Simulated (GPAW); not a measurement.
## Screening of a field by 1T-PtSSe monolayer

How does 1T-PtSSe monolayer screen a perpendicular field?

Calculated with GPAW 26.7.0; GPAW, PAW setups; layer in a repeated cell with vacuum, relaxation of atoms and in-plane cell, in the first sound run; inputs show where later runs differ.

**1. Starting point**

The cell holds 3 atoms: 1 Se, 1 Pt and 1 S. Its edges and angles: a = 3.660 Å, b = 3.660 Å, c = 18.122 Å, α = 90.0°, β = 90.0°, γ = 120.0°. Vacuum lies along c.

**2. Relaxation**

Forces are removed first; all later runs use this geometry.

The input, run.py:

```python
import json
import numpy as np
from ase import Atoms
from ase.filters import FrechetCellFilter
from ase.optimize import BFGS
from gpaw import GPAW, PW

slab = Atoms(
    ['Se', 'Pt', 'S'],
    positions=[
        [1.83000, 1.05655, 8.00000],
        [0.00000, 0.00000, 9.22798],
        [-0.00000, 2.11310, 10.12241]],
    cell=[[3.66, 0.0, 0.0], [-1.83, 3.16965, 0.0], [0.0, 0.0, 18.1224]],
    pbc=[True, True, True])

slab.calc = GPAW(mode=PW(600), xc='PBE', kpts={'size': (9, 9, 1), 'gamma': True},
                 occupations={'name': 'fermi-dirac', 'width': 0.05}, nbands='160%',
                 convergence={'density': 1e-05}, maxiter=200,
                 symmetry={'tolerance': 1e-3}, txt='slab.txt')
result = {}
# The in-plane cell is free; stress needs a cell that repeats along all three vectors
path = []
opt = BFGS(FrechetCellFilter(slab, mask=[1, 1, 0, 0, 0, 1]), maxstep=0.2)
opt.attach(lambda: path.append((slab.get_potential_energy(), slab.positions.tolist(), slab.get_forces().tolist())))
result['relaxed'] = bool(opt.run(fmax=0.02, steps=45))
result['path'] = path
result['cell'] = slab.cell.tolist()
print('in-plane lattice', slab.cell.cellpar().round(4)[[0, 1, 5]])
energy = slab.get_potential_energy()
fermi = slab.calc.get_fermi_level()
v = slab.calc.get_electrostatic_potential().mean((0, 1)) - fermi
n = slab.calc.get_pseudo_density().mean((0, 1))
L = slab.cell[2, 2]
z = np.arange(len(v)) * L / len(v)
low, high = slab.positions[:, 2].min(), slab.positions[:, 2].max()
below, above = np.interp([low - 5.8, high + 5.8], z, v)
slopes = [np.interp(x, z, np.gradient(v, z)) for x in (low - 5.8, high + 5.8)]
eps = np.array([[slab.calc.get_eigenvalues(k, s) for k in range(len(slab.calc.get_ibz_k_points()))]
                for s in range(slab.calc.get_number_of_spins())]) - fermi
top, bottom = eps[eps < 0].max(), eps[eps > 0].min()
dipole = slab.get_dipole_moment()[2]
print(f'energy {energy:.4f} eV, Fermi level {fermi:.4f} eV, dipole {dipole:.5f} e A')
print(f'potential 5.8 A off the faces, from the Fermi level: lower {below:.4f} eV, upper {above:.4f} eV')
print(f'slope of the potential there: lower {slopes[0]:.5f}, upper {slopes[1]:.5f} eV/A')
print(f'nearest levels on the mesh: {top:.4f} and {bottom:.4f} eV')
print('magnetic moment', round(slab.get_magnetic_moment(), 3))
result.update(energy=energy, fermi=fermi, dipole=dipole, below=below, above=above, slopes=slopes, edges=[top, bottom],
              z=z.tolist(), v=v.tolist(), n=n.tolist(), positions=slab.positions.tolist(),
              forces=slab.get_forces(apply_constraint=False).tolist(), moments=slab.get_magnetic_moments().tolist())
json.dump(result, open('result.json', 'w'))
```

Started as:

```bash
$ OMP_NUM_THREADS=1 OPENBLAS_NUM_THREADS=1 python run.py
```

What it wrote:

```text
Step          Energy          fmax
BFGS:    0      -14.430421        3.639005
BFGS:    1      -14.772911        2.383981
BFGS:    2      -15.011915        0.612218
BFGS:    3      -15.028139        0.397847
BFGS:    4      -15.042241        0.475521
BFGS:    5      -15.061831        0.485872
BFGS:    6      -15.078473        0.327526
BFGS:    7      -15.085651        0.128054
BFGS:    8      -15.086668        0.056568
BFGS:    9      -15.086775        0.034894
BFGS:   10      -15.086807        0.010488
in-plane lattice [  3.66   3.66 120.  ]
energy -15.0868 eV, Fermi level -1.6747 eV, dipole -0.06305 e A
potential 5.8 A off the faces, from the Fermi level: lower 5.1199 eV, upper 5.3361 eV
slope of the potential there: lower -0.05435, upper -0.05433 eV/A
nearest levels on the mesh: -0.7598 and 0.7286 eV
magnetic moment 0.0
```

The job ended after 6.8 min (1 thread of Arm Neoverse V2, shared host; peak memory 0.45 GiB).

This step gave:

```
dipole along the normal                    : -0.06305 e·Å
levels nearest the Fermi level on the mesh : -0.7598, 0.7286 eV from the Fermi level
```

Electrostatic potential energy of an electron (without an applied field's), less the Fermi level, planar mean against z:

```csv
z (Å),"electrostatic potential energy of an electron (without an applied field's), less the Fermi level, planar mean (eV)"
0,5.23
1,5.18
2,5.12
3,5.07
4,5.01
5,4.95
6,4.69
7,0.931
8,-14.8
9,-14.3
10,-9.53
11,0.132
12,5.30
13,5.49
14,5.45
15,5.40
16,5.35
17,5.29
18,5.24
```

Pseudo valence density, planar mean against z:

```csv
z (Å),"pseudo valence density, planar mean (e/Å³)"
4.5,1.4e-4
5.0,5.5e-4
5.5,0.00232
6.0,0.0101
6.5,0.0445
7.0,0.169
7.5,0.299
8.0,0.314
8.5,0.567
9.0,1.30
9.5,0.978
10.0,0.512
10.5,0.330
11.0,0.227
11.5,0.0646
12.0,0.0139
12.5,0.00296
13.0,6.6e-4
13.5,1.5e-4
14.0,3.6e-5
```

The relaxation lowered the energy of the cell by 0.656 eV (energies extrapolated to zero smearing; the optimiser's log prints free energies). The largest force left on a free atom is 0.010 eV/Å.

**3. The slab's potential**

The work function is the vacuum plateau of the electrostatic potential less the Fermi level; a dipole layer lets the two faces have plateaus of their own.

This step: GPAW, PAW setups; slab in vacuum (GPAW 26.7.0).

The cell differs from the one that the last finished run ended in (c 18.122 → 18.545 Å).

Changes to run.py since step 2:

```diff
@@ -3,4 +3,2 @@
 from ase import Atoms
-from ase.filters import FrechetCellFilter
-from ase.optimize import BFGS
 from gpaw import GPAW, PW
@@ -10,21 +8,14 @@
     positions=[
-        [1.83000, 1.05655, 8.00000],
-        [0.00000, 0.00000, 9.22798],
-        [-0.00000, 2.11310, 10.12241]],
-    cell=[[3.66, 0.0, 0.0], [-1.83, 3.16965, 0.0], [0.0, 0.0, 18.1224]],
-    pbc=[True, True, True])
+        [1.83001, 1.05656, 8.00000],
+        [-0.00000, 0.00000, 9.33855],
+        [-0.00000, 2.11311, 10.54500]],
+    cell=[[3.66002, 0.0, 0.0], [-1.83001, 3.16967, 0.0], [0.0, 0.0, 18.545]],
+    pbc=[True, True, False])
 
-slab.calc = GPAW(mode=PW(600), xc='PBE', kpts={'size': (9, 9, 1), 'gamma': True},
+slab.calc = GPAW(mode=PW(400), xc='PBE', kpts={'size': (9, 9, 1), 'gamma': True},
                  occupations={'name': 'fermi-dirac', 'width': 0.05}, nbands='160%',
                  convergence={'density': 1e-05}, maxiter=200,
+                 poissonsolver={'dipolelayer': 'xy'},
                  symmetry={'tolerance': 1e-3}, txt='slab.txt')
 result = {}
-# The in-plane cell is free; stress needs a cell that repeats along all three vectors
-path = []
-opt = BFGS(FrechetCellFilter(slab, mask=[1, 1, 0, 0, 0, 1]), maxstep=0.2)
-opt.attach(lambda: path.append((slab.get_potential_energy(), slab.positions.tolist(), slab.get_forces().tolist())))
-result['relaxed'] = bool(opt.run(fmax=0.02, steps=45))
-result['path'] = path
-result['cell'] = slab.cell.tolist()
-print('in-plane lattice', slab.cell.cellpar().round(4)[[0, 1, 5]])
 energy = slab.get_potential_energy()
```

What it wrote:

```text
energy -15.0305 eV, Fermi level -1.7577 eV, dipole -0.04685 e A
potential 5.8 A off the faces, from the Fermi level: lower 4.8651 eV, upper 5.5981 eV
slope of the potential there: lower -0.00008, upper -0.00004 eV/A
nearest levels on the mesh: -0.7572 and 0.7273 eV
magnetic moment 0.0
```

Wall time 24 s (1 thread); peak memory 0.2 GiB.

This step gave:

```yaml
dipole_along_the_normal: -0.04685 e·Å
levels_nearest_the_fermi_level_on_the_mesh: -0.7572, 0.7273 eV from the Fermi level
upper_work_function: 5.598 eV
lower_work_function: 4.865 eV
upper_ionisation_energy: 6.355 eV
```

Table of electrostatic potential energy of an electron (without an applied field's), less the Fermi level, planar mean by z:

z (Å), electrostatic potential energy of an electron (without an applied field's), less the Fermi level, planar mean (eV) and a bar from the least value:
```
      0.0        5.2 ##############################
      0.5        4.9 #############################
      1.0        4.9 #############################
      1.5        4.9 #############################
      2.0        4.9 #############################
      2.5        4.9 #############################
      3.0        4.9 #############################
      3.5        4.9 #############################
      4.0        4.9 #############################
      4.5        4.9 #############################
      5.0        4.9 #############################
      5.5        4.8 #############################
      6.0        4.7 #############################
      6.5        4.3 ############################
      7.0        2.5 ##########################
      7.5       -4.7 ################
      8.0      -16.5 
      8.5       -8.6 ###########
      9.0      -11.6 #######
      9.5      -14.3 ###
     10.0       -8.4 ###########
     10.5      -14.1 ###
     11.0       -3.4 ##################
     11.5        3.5 ###########################
     12.0        5.2 #############################
     12.5        5.5 ##############################
     13.0        5.6 ##############################
     13.5        5.6 ##############################
     14.0        5.6 ##############################
     14.5        5.6 ##############################
     15.0        5.6 ##############################
     15.5        5.6 ##############################
     16.0        5.6 ##############################
     16.5        5.6 ##############################
     17.0        5.6 ##############################
     17.5        5.6 ##############################
     18.0        5.6 ##############################
```

Table of pseudo valence density, planar mean by z:

```csv
z (Å),"pseudo valence density, planar mean (e/Å³)"
0.00,0
0.41,0
1.03,0
1.44,0
2.06,0
2.47,1.6e-6
2.88,2.4e-6
3.50,4.5e-6
3.92,1.6e-5
4.53,9.4e-5
4.95,2.9e-4
5.36,9.3e-4
5.98,0.00552
6.39,0.0186
7.01,0.109
7.42,0.270
7.83,0.245
8.45,0.488
8.86,0.716
9.48,1.36
9.89,0.660
10.51,0.351
10.92,0.320
11.33,0.162
11.95,0.0270
12.36,0.00743
12.98,0.00112
13.39,3.3e-4
13.81,9.8e-5
14.42,1.8e-5
14.84,6.2e-6
15.45,0
15.87,0
16.28,0
16.90,0
17.31,0
17.93,0
18.34,0
```

The layer is gapped, so the Fermi level lies somewhere inside the gap, set by smearing and numerics, and these work functions are no property of the material; the band edges below the vacuum level are. The potential is flat to 8.2e-5 eV/Å where it is read, so the vacuum is wide enough.

**4. In a field**

A uniform field along the normal polarises the slab; the atoms stay fixed, so this is the electronic response alone.

Changes to run.py since step 3:

```diff
@@ -4,2 +4,3 @@
 from gpaw import GPAW, PW
+from gpaw.external import ConstantElectricField
 
@@ -18,2 +19,3 @@
                  poissonsolver={'dipolelayer': 'xy'},
+                 external=ConstantElectricField(-0.2, [0, 0, 1]),
                  symmetry={'tolerance': 1e-3}, txt='slab.txt')
```

What it wrote:

```text
energy -15.0459 eV, Fermi level -1.7531 eV, dipole -0.10675 e A
potential 5.8 A off the faces, from the Fermi level: lower 4.3910 eV, upper 6.0562 eV
slope of the potential there: lower -0.00019, upper -0.00015 eV/A
nearest levels on the mesh: -0.7688 and 0.7345 eV
magnetic moment 0.0
```

Wall time 85 s (1 thread); peak memory 0.28 GiB.

Numbers from this step:

```yaml
dipole_along_the_normal: -0.1067 e·Å
levels_nearest_the_fermi_level_on_the_mesh: -0.7688, 0.7345 eV from the Fermi level
potential_below_the_slab_the_applied_field_s_own_ramp_left_out: 4.391 eV from the Fermi level
potential_above_the_slab_the_applied_field_s_own_ramp_left_out: 6.056 eV from the Fermi level
```

Table of electrostatic potential energy of an electron (without an applied field's), less the Fermi level, planar mean by z:

```csv
z (Å),"electrostatic potential energy of an electron (without an applied field's), less the Fermi level, planar mean (eV)"
0.0,5.22
0.5,4.39
1.0,4.39
1.5,4.39
2.0,4.39
2.5,4.39
3.0,4.39
3.5,4.39
4.0,4.39
4.5,4.39
5.0,4.38
5.5,4.36
6.0,4.27
6.5,3.87
7.0,2.10
7.5,-5.02
8.0,-16.8
8.5,-8.78
9.0,-11.7
9.5,-14.3
10.0,-8.22
10.5,-13.8
11.0,-3.05
11.5,3.91
12.0,5.58
12.5,5.95
13.0,6.03
13.5,6.05
14.0,6.05
14.5,6.06
15.0,6.06
15.5,6.06
16.0,6.06
16.5,6.06
17.0,6.06
17.5,6.06
18.0,6.06
```

The dipole is now -0.107 e Å, against -0.047 in the run without a field.

**5. In a field**

Changes to run.py since step 4:

```diff
@@ -19,3 +19,3 @@
                  poissonsolver={'dipolelayer': 'xy'},
-                 external=ConstantElectricField(-0.2, [0, 0, 1]),
+                 external=ConstantElectricField(-0.1, [0, 0, 1]),
                  symmetry={'tolerance': 1e-3}, txt='slab.txt')
```

What it wrote:

```text
energy -15.0367 eV, Fermi level -1.7549 eV, dipole -0.07688 e A
potential 5.8 A off the faces, from the Fermi level: lower 4.6273 eV, upper 5.8265 eV
slope of the potential there: lower -0.00014, upper -0.00010 eV/A
nearest levels on the mesh: -0.7630 and 0.7310 eV
magnetic moment 0.0
```

It took 84 s on 1 thread; peak memory 0.28 GiB.

This step gave:

| Item | Value |
| --- | --- |
| dipole along the normal | -0.07688 e·Å |
| levels nearest the Fermi level on the mesh | -0.7630, 0.7310 eV from the Fermi level |
| potential below the slab, the applied field's own ramp left out | 4.627 eV from the Fermi level |
| potential above the slab, the applied field's own ramp left out | 5.826 eV from the Fermi level |

Electrostatic potential energy of an electron (without an applied field's), less the Fermi level, planar mean against z:

```csv
z (Å),"electrostatic potential energy of an electron (without an applied field's), less the Fermi level, planar mean (eV)"
0,5.23
1,4.63
2,4.63
3,4.63
4,4.63
5,4.62
6,4.50
7,2.30
8,-16.6
9,-11.7
10,-8.30
11,-3.21
12,5.37
13,5.80
14,5.82
15,5.83
16,5.83
17,5.83
18,5.83
```

The dipole is now -0.0769 e Å, against -0.047 in the run without a field.

**6. Field on**

Changes to run.py since step 5:

```diff
@@ -19,3 +19,3 @@
                  poissonsolver={'dipolelayer': 'xy'},
-                 external=ConstantElectricField(-0.1, [0, 0, 1]),
+                 external=ConstantElectricField(-0.05, [0, 0, 1]),
                  symmetry={'tolerance': 1e-3}, txt='slab.txt')
```

What it wrote:

```text
energy -15.0332 eV, Fermi level -1.7561 eV, dipole -0.06194 e A
potential 5.8 A off the faces, from the Fermi level: lower 4.7460 eV, upper 5.7121 eV
slope of the potential there: lower -0.00011, upper -0.00007 eV/A
nearest levels on the mesh: -0.7601 and 0.7292 eV
magnetic moment 0.0
```

The job ended after 81 s (1 thread; peak memory 0.28 GiB).

**7. Field on**

Changes to run.py since step 6:

```diff
@@ -19,3 +19,3 @@
                  poissonsolver={'dipolelayer': 'xy'},
-                 external=ConstantElectricField(-0.05, [0, 0, 1]),
+                 external=ConstantElectricField(0.05, [0, 0, 1]),
                  symmetry={'tolerance': 1e-3}, txt='slab.txt')
```

What it wrote:

```text
energy -15.0285 eV, Fermi level -1.7593 eV, dipole -0.03205 e A
potential 5.8 A off the faces, from the Fermi level: lower 4.9845 eV, upper 5.4842 eV
slope of the potential there: lower -0.00006, upper -0.00002 eV/A
nearest levels on the mesh: -0.7545 and 0.7253 eV
magnetic moment 0.0
```

Run time: 84 s. Hardware: 1 thread; peak memory 0.28 GiB.

Electrostatic potential energy of an electron (without an applied field's), less the Fermi level, planar mean against z:

```csv
z (Å),"electrostatic potential energy of an electron (without an applied field's), less the Fermi level, planar mean (eV)"
0.0,5.23
0.5,4.98
1.0,4.98
1.5,4.98
2.0,4.98
2.5,4.98
3.0,4.98
3.5,4.98
4.0,4.98
4.5,4.98
5.0,4.98
5.5,4.95
6.0,4.85
6.5,4.42
7.0,2.60
7.5,-4.61
8.0,-16.5
8.5,-8.59
9.0,-11.6
9.5,-14.3
10.0,-8.41
10.5,-14.1
11.0,-3.46
11.5,3.42
12.0,5.04
12.5,5.39
13.0,5.46
13.5,5.48
14.0,5.48
14.5,5.48
15.0,5.48
15.5,5.48
16.0,5.48
16.5,5.48
17.0,5.48
17.5,5.48
18.0,5.48
```

**8. In a field**

Changes to run.py since step 7:

```diff
@@ -19,3 +19,3 @@
                  poissonsolver={'dipolelayer': 'xy'},
-                 external=ConstantElectricField(0.05, [0, 0, 1]),
+                 external=ConstantElectricField(0.1, [0, 0, 1]),
                  symmetry={'tolerance': 1e-3}, txt='slab.txt')
```

What it wrote:

```text
energy -15.0273 eV, Fermi level -1.7613 eV, dipole -0.01709 e A
potential 5.8 A off the faces, from the Fermi level: lower 5.1045 eV, upper 5.3709 eV
slope of the potential there: lower -0.00003, upper 0.00001 eV/A
nearest levels on the mesh: -0.7516 and 0.7235 eV
magnetic moment 0.0
```

The job ended after 85 s (1 thread; peak memory 0.28 GiB).

Electrostatic potential energy of an electron (without an applied field's), less the Fermi level, planar mean against z:

```csv
z (Å),"electrostatic potential energy of an electron (without an applied field's), less the Fermi level, planar mean (eV)"
0.0,5.24
0.5,5.10
1.0,5.10
1.5,5.10
2.0,5.10
2.5,5.10
3.0,5.10
3.5,5.10
4.0,5.10
4.5,5.10
5.0,5.10
5.5,5.07
6.0,4.97
6.5,4.53
7.0,2.70
7.5,-4.52
8.0,-16.4
8.5,-8.55
9.0,-11.6
9.5,-14.3
10.0,-8.45
10.5,-14.2
11.0,-3.54
11.5,3.32
12.0,4.94
12.5,5.28
13.0,5.35
13.5,5.37
14.0,5.37
14.5,5.37
15.0,5.37
15.5,5.37
16.0,5.37
16.5,5.37
17.0,5.37
17.5,5.37
18.0,5.37
```

The dipole is now -0.0171 e Å, against -0.047 in the run without a field.

**9. Field on**

Changes to run.py since step 8:

```diff
@@ -19,3 +19,3 @@
                  poissonsolver={'dipolelayer': 'xy'},
-                 external=ConstantElectricField(0.1, [0, 0, 1]),
+                 external=ConstantElectricField(0.2, [0, 0, 1]),
                  symmetry={'tolerance': 1e-3}, txt='slab.txt')
```

What it wrote:

```text
energy -15.0271 eV, Fermi level -1.7661 eV, dipole 0.01285 e A
potential 5.8 A off the faces, from the Fermi level: lower 5.3457 eV, upper 5.1450 eV
slope of the potential there: lower 0.00002, upper 0.00007 eV/A
nearest levels on the mesh: -0.7460 and 0.7195 eV
magnetic moment 0.0
```

Elapsed: 85 s, on 1 thread; peak memory 0.28 GiB.

The dipole is now 0.0128 e Å, against -0.047 in the run without a field.

**10. Field on**

Changes to run.py since step 9:

```diff
@@ -19,3 +19,3 @@
                  poissonsolver={'dipolelayer': 'xy'},
-                 external=ConstantElectricField(0.2, [0, 0, 1]),
+                 external=ConstantElectricField(0.3, [0, 0, 1]),
                  symmetry={'tolerance': 1e-3}, txt='slab.txt')
```

What it wrote:

```text
energy -15.0299 eV, Fermi level -1.7720 eV, dipole 0.04284 e A
potential 5.8 A off the faces, from the Fermi level: lower 5.5889 eV, upper 4.9203 eV
slope of the potential there: lower 0.00007, upper 0.00013 eV/A
nearest levels on the mesh: -0.7405 and 0.7155 eV
magnetic moment 0.0
```

Elapsed: 89 s, on 1 thread; peak memory 0.28 GiB.

The dipole is now 0.0428 e Å, against -0.047 in the run without a field.

**11. The series**

The members are put on one axis.

This step: induced dipole against applied field (GPAW 26.7.0).

Table of dipole along the normal by field:

```csv
field (V/Å),dipole along the normal (e·Å)
-0.200,-0.107
-0.100,-0.0769
-0.050,-0.0619
0.000,-0.0469
0.050,-0.0320
0.100,-0.0171
0.200,0.0128
0.300,0.0428
```

**12. Outcome**

```
work function, upper and lower face (Fermi level placed in the gap by the smearing) : 5.598 and 4.865 eV
ionisation energy from the upper face (highest filled level on the mesh)            : 6.36 eV
electron affinity from the upper face (lowest empty Kohn-Sham level on the mesh)    : 4.87 eV
dipole along the normal                                                             : -0.0469 e Å
induced dipole per field                                                            : 0.299 e Å per V/Å
out-of-plane polarisability per area, α/(ε0 A)                                      : 4.67 Å
```

In words: The field induces 0.299 e Å per V/Å, a polarisable thickness α/(ε0 A) of 4.67 Å beside 2.54 Å between the outermost nuclei. A perfect conductor would give the distance between its two image planes; a dielectric of thickness t gives t(1 - 1/ε). The two faces differ by 0.73 eV, the step that the slab's dipole makes (e p/(ε0 A) gives 0.73 eV), so the dipole layer is needed. The levels nearest the Fermi level on the mesh lie 1.48 eV apart, so the slab is gapped there: the smearing puts the Fermi level inside the gap, and from either face the ionisation energy is the work function plus 0.76 eV. Both are Kohn-Sham levels on the mesh, and semilocal gaps are too small, so the affinity tends to come out too large and the ionisation energy too small. The induced dipole is linear in the field over this range. With elements this heavy, spin-orbit coupling can move band edges by tenths of an eV. The relaxation of atoms and cell ran in a fully periodic cell without the dipole layer, so the atoms of this polar layer felt a small spurious field. The layer's cell and atoms come from the relaxation; spin-orbit coupling and temperature are left out.

[Logs are printed without paths, hosts, clocks, repeated set-up lines and the standing remarks that a program may print on its own settings, such as how far it seeks lower states.]

[Hosts, paths, dates, database ids (printed as entryN), source tags and the programs' standing remarks are cut or masked in the printed files.]
